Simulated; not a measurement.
# Ir(111) / 4.5 Å / 1 layer Zn(0001) / 4.5 Å / Ir(111) under bias, part 2 of 2

Aim: the current through Ir(111) / 4.5 Å / 1 layer Zn(0001) / 4.5 Å / Ir(111) against voltage, with the density solved under bias.

unnamed code; plane-wave DFT, PBE, PAW files; density and current solved under bias between two reservoirs (Landauer), atoms on ideal sites; PAW set soft_1.

So far. Step 2 (With a voltage probe of 50 meV): The biased cycles converged, and the potential of a lead differs from one period to the next by at most 35 meV, within some hundredths of an eV as wanted.

## 3. Coherent transport alone

The probe is taken away, which leaves coherent transport: elastic scattering and the film's resonances stay, the loss of phase and energy in the film goes, and states bound in the film are filled by rule, by the side they lie on.

Input file input.yaml:

```yaml
crystal:
  lattice:
    - [2.7148657757, 0.0, 0.0]
    - [-1.3574328878, 2.3511427296, 0.0]
    - [0.0, 0.0, 67.3335724705]
  atoms:
    - { symbol: Ir, position: [0.0, 0.0, 0.1039600268] }
    - { symbol: Ir, position: [0.3333333333, 0.6666666667, 0.1368808796] }
    - { symbol: Ir, position: [0.6666666667, 0.3333333333, 0.1698017323] }
    - { symbol: Ir, position: [0.0, 0.0, 0.202722585] }
    - { symbol: Ir, position: [0.3333333333, 0.6666666667, 0.2356434378] }
    - { symbol: Ir, position: [0.6666666667, 0.3333333333, 0.2685642905] }
    - { symbol: Ir, position: [0.0, 0.0, 0.3014851432] }
    - { symbol: Ir, position: [0.3333333333, 0.6666666667, 0.334405996] }
    - { symbol: Ir, position: [0.6666666667, 0.3333333333, 0.3673268487] }
    - { symbol: Ir, position: [0.0, 0.0, 0.4002477014] }
    - { symbol: Ir, position: [0.3333333333, 0.6666666667, 0.4331685542] }
    - { symbol: Zn, position: [0.6666666667, 0.3333333333, 0.5] }
    - { symbol: Ir, position: [0.0, 0.0, 0.5668314458] }
    - { symbol: Ir, position: [0.3333333333, 0.6666666667, 0.5997522986] }
    - { symbol: Ir, position: [0.6666666667, 0.3333333333, 0.6326731513] }
    - { symbol: Ir, position: [0.0, 0.0, 0.665594004] }
    - { symbol: Ir, position: [0.3333333333, 0.6666666667, 0.6985148568] }
    - { symbol: Ir, position: [0.6666666667, 0.3333333333, 0.7314357095] }
    - { symbol: Ir, position: [0.0, 0.0, 0.7643565622] }
    - { symbol: Ir, position: [0.3333333333, 0.6666666667, 0.797277415] }
    - { symbol: Ir, position: [0.6666666667, 0.3333333333, 0.8301982677] }
    - { symbol: Ir, position: [0.0, 0.0, 0.8631191204] }
    - { symbol: Ir, position: [0.3333333333, 0.6666666667, 0.8960399732] }
kpoints:
  mp_grid: { grid: [8, 8, 1] }
hamiltonian:
  xc: pbe
  pseudopotentials: { kind: paw, paw: { folder: soft_1 } }
scf:
  occupations: { method: fermi_dirac, width: 0.1 }
  max_iter: 80
output:
  current_voltage:
    leads: [[4, 5], [16, 17]]
    bias: [0.5]
    kmesh: [16, 16]
    de: 0.036
    electrode_ends: [10, 12]
  write_potential: true
  write_density: true
  volumetric_format: npy
```

Started as:

```console
dft run input.yaml --threads 4 --pin off --max-ram 15360MiB --backend cpu --events-out ev --progress --plain --runs-dir out
```

Numbers of over 12 decimals in the logs are rounded to 6 here.

Log:

```text
[...]
Crystal: 23 atoms, lattice volume = 429.793 Å³
Basis set: ecut = 420 eV, 8475 PW (Γ)
Bands: 232, of which v1, the nominal top of the filled ones, is band 193 counted from 1 (192 counted from 0)
Symmetry: 12 space group operations
[...]
k-points: 10 of 64
[...]
SCF iter   1: F=—  HF=-265928.099775 eV  |F-HF|=—  |Δ(HF+E_count)|=         —  Δρ=4.27e-2  dr2=5.62e1  ethr=3.10e-3  ⟨swp⟩=6.9  Hψ=8985  notcnv=0  defer=35
[...]
SCF iter  13: F=-265925.218984 eV  HF=-265925.218984 eV  |F-HF|=2.24e-8  |Δ(HF+E_count)|=   1.34e-8  Δρ=1.93e-6  dr2=3.28e-8  ethr=2.59e-11  ⟨swp⟩=14.7  Hψ=8165  notcnv=0
SCF 1 converged in 13 iterations: F = -265925.218984 eV  dr2 = 3.28e-8
[...]
bias +0 V, iteration  1: dr2 3.22e-2 eV, mean Fermi level 17.7999 eV
bias +0 V, iteration  2: dr2 2.26e-3 eV, mean Fermi level 17.8028 eV
bias +0 V, iteration  3: dr2 5.57e-4 eV, mean Fermi level 17.8017 eV
bias +0 V, iteration  4: dr2 3.15e-5 eV, mean Fermi level 17.8019 eV
bias +0 V, iteration  5: dr2 3.23e-6 eV, mean Fermi level 17.8021 eV
bias +0 V, iteration  6: dr2 8.58e-7 eV, mean Fermi level 17.8021 eV
bias +0 V, iteration  7: dr2 1.34e-7 eV, mean Fermi level 17.8021 eV
bias +0 V, iteration  8: dr2 1.70e-8 eV, mean Fermi level 17.8021 eV
bias +0.5 V, iteration  1: dr2 1.37e3 eV, mean Fermi level 17.7907 eV
bias +0.5 V, iteration  2: dr2 4.43e2 eV, mean Fermi level 17.8023 eV
bias +0.5 V, iteration  3: dr2 1.55e0 eV, mean Fermi level 17.8004 eV
bias +0.5 V, iteration  4: dr2 1.56e-1 eV, mean Fermi level 17.8011 eV
bias +0.5 V, iteration  5: dr2 5.48e-5 eV, mean Fermi level 17.8011 eV
bias +0.5 V, iteration  6: dr2 4.01e-5 eV, mean Fermi level 17.8009 eV
bias +0.5 V, iteration  7: dr2 1.83e-5 eV, mean Fermi level 17.8007 eV
bias +0.5 V, iteration  8: dr2 4.69e-7 eV, mean Fermi level 17.8008 eV
bias +0.5 V, iteration  9: dr2 2.54e-7 eV, mean Fermi level 17.8008 eV
bias +0.5 V, iteration 10: dr2 6.48e-9 eV, mean Fermi level 17.8008 eV
transmission: 132 of 1320 steps passed
transmission: 264 of 1320 steps passed
[...]
transmission: 1320 of 1320 steps passed
[...]
SCF converged after 13 iterations
Free energy (F): -265925.218984 eV
[...]
Internal energy: -265924.259915 eV  (E = F + TS)
E sigma→0 (E₀):  -265924.739450 eV
Entropy (-TS):   -0.959069 eV (-41.699 meV/atom)
Fermi energy:    17.799362 eV
[...]
--- Band table (eV; the first three rows and the last of 10) ---
  k-point 0: bands = [... 189 lower, 16.5675, 16.5675, 16.5675, 16.5759, 16.5759, 16.5759, 16.5759, 16.7485, ... 35 higher]
  k-point 1: bands = [... 189 lower, 16.1597, 16.2580, 16.2945, 16.4405, 16.4405, 16.4599, 16.4859, 16.7139, ... 35 higher]
  k-point 2: bands = [... 189 lower, 16.4260, 16.6400, 16.6494, 16.6494, 16.6570, 16.8474, 16.8474, 17.0289, ... 35 higher]
  k-point 9: bands = [... 189 lower, 18.1336, 18.1342, 18.2205, 18.2209, 18.3128, 18.3129, 18.4791, 18.4793, ... 35 higher]
--- Current–voltage curve ---
[...]
electrodes : end at 29.17 and 38.17 Å
  density    : 256 bands, filled at a thermal energy of 1.000e-1 eV; current at 300 K
[...]
At 0 V the conductance is 4.5473e-6 S, 7.1240e13 S/m².
```

Elapsed: 4.9 min, on 4 threads of Arm Neoverse V1, shared host; peak memory 3.4 GiB.

Numbers from this step:

* conductance at 0 V: 7.12e13 S/m²
* conductance at 0 V per cell: 0.05869 G₀
* current at 0.5 V: 2.14e-6 A
* voltage drop at 0.5 V: 0.4916 V
* I/V at the lowest positive bias, per cell: 0.05513 G₀

Cell area 6.383 Å². Table of current through one cell, I by bias:

| bias (V) | current through one cell, I (μA) |
| --- | --- |
| 0.000 | 0 |
| 0.500 | 2.14 |

Curves for up to five of the biases; the window between the two Fermi levels is ±V/2. Transmission per spin, zone mean against energy, zero at the mean Fermi level; read off at these points:

| energy (eV) | 0 V | 0.5 V |
| --- | --- | --- |
| -0.540 | - | 0.0157 |
| -0.504 | - | 0.0168 |
| -0.468 | - | 0.0186 |
| -0.432 | - | 0.0214 |
| -0.396 | - | 0.0269 |
| -0.360 | - | 0.0295 |
| -0.324 | - | 0.0365 |
| -0.288 | 0.0570 | 0.0649 |
| -0.252 | 0.0381 | 0.0522 |
| -0.216 | 0.0804 | 0.0362 |
| -0.180 | 0.0836 | 0.0333 |
| -0.144 | 0.0749 | 0.0469 |
| -0.108 | 0.0704 | 0.0374 |
| -0.072 | 0.0610 | 0.0371 |
| -0.036 | 0.0541 | 0.0409 |
| 0.000 | 0.0557 | 0.0452 |
| 0.036 | 0.0614 | 0.0525 |
| 0.072 | 0.0639 | 0.0583 |
| 0.108 | 0.0703 | 0.0660 |
| 0.144 | 0.0768 | 0.0737 |
| 0.180 | 0.0844 | 0.0799 |
| 0.216 | 0.0928 | 0.0864 |
| 0.252 | 0.100 | 0.0947 |
| 0.288 | 0.107 | 0.102 |
| 0.324 | - | 0.107 |
| 0.360 | - | 0.111 |
| 0.396 | - | 0.114 |
| 0.432 | - | 0.116 |
| 0.468 | - | 0.118 |
| 0.504 | - | 0.118 |
| 0.540 | - | 0.118 |

Open channels of the leads at 0 V, zone mean against energy, zero at the Fermi level:

| energy (eV) | channels left | channels right |
| --- | --- | --- |
| -0.288 | 1.41 | 1.41 |
| -0.252 | 1.41 | 1.41 |
| -0.216 | 1.51 | 1.51 |
| -0.180 | 1.60 | 1.60 |
| -0.144 | 1.65 | 1.65 |
| -0.108 | 1.65 | 1.65 |
| -0.072 | 1.60 | 1.60 |
| -0.036 | 1.74 | 1.74 |
| 0.000 | 1.79 | 1.79 |
| 0.036 | 1.79 | 1.79 |
| 0.072 | 1.74 | 1.74 |
| 0.108 | 1.74 | 1.74 |
| 0.144 | 1.67 | 1.67 |
| 0.180 | 1.72 | 1.72 |
| 0.216 | 1.67 | 1.67 |
| 0.252 | 1.72 | 1.72 |
| 0.288 | 1.62 | 1.62 |

The Hartree potential energy less that at 0 V, planar mean, 0.5 V by z:

| z (Å) | Hartree potential energy less that at 0 V, planar mean, 0.5 V (eV) |
| --- | --- |
| 0.0 | -0.00656 |
| 2.5 | 0.112 |
| 5.0 | 0.226 |
| 7.5 | 0.248 |
| 10.0 | 0.248 |
| 12.5 | 0.247 |
| 15.0 | 0.245 |
| 17.5 | 0.245 |
| 20.0 | 0.246 |
| 22.5 | 0.248 |
| 25.0 | 0.246 |
| 27.5 | 0.243 |
| 30.0 | 0.233 |
| 32.5 | 0.0676 |
| 35.0 | -0.0153 |
| 37.5 | -0.242 |
| 40.0 | -0.249 |
| 42.5 | -0.250 |
| 45.0 | -0.250 |
| 47.5 | -0.246 |
| 50.0 | -0.247 |
| 52.5 | -0.248 |
| 55.0 | -0.250 |
| 57.5 | -0.251 |
| 60.0 | -0.250 |
| 62.5 | -0.230 |
| 65.0 | -0.117 |

The conductance at 0 V is 7.1e13 S/m², 7.3 % under the 7.7e13 S/m² of the last finished run.

## 4. Summary of results

* conductance at 0 V, with the probe: 7.7e13 S/m²
* current density at 0.5 V, with the probe: 3.69e13 A/m²
* voltage drop at 0.5 V, with the probe: 0.491 V

With the voltage probe the junction passes 3.7e13 A/m² at 0.5 V and has a conductance of 7.7e13 S/m² at 0 V. With 0.063 G0 per surface cell the junction lies between tunnelling and contact. 98.3 % of the bias falls between the cuts in the two leads at 0.5 V, the rest at the reservoirs. On every other k-point the current with the probe differs by up to 13 % (at 0.5 V), so the mesh isn't converged. On every other k-point the current without the probe differs by up to 6.4 % (at 0.5 V), a sign, though no proof, that the mesh serves. With the voltage probe the current at 0.5 V is 1.10 times that of coherent transport alone, a difference no larger than the currents' own change on the half mesh. Spin-orbit coupling is left out, which matters for Ir. Zn(0001) is stretched by 1.9 % in plane to fit Ir(111).

[Logs are printed without paths, hosts, clocks, repeated set-up lines and the standing remarks that a program may print on its own settings, such as how far it seeks lower states.]

[Hosts, paths, dates, database ids (printed as entryN), source tags and the programs' standing remarks are cut or masked in the printed files.]
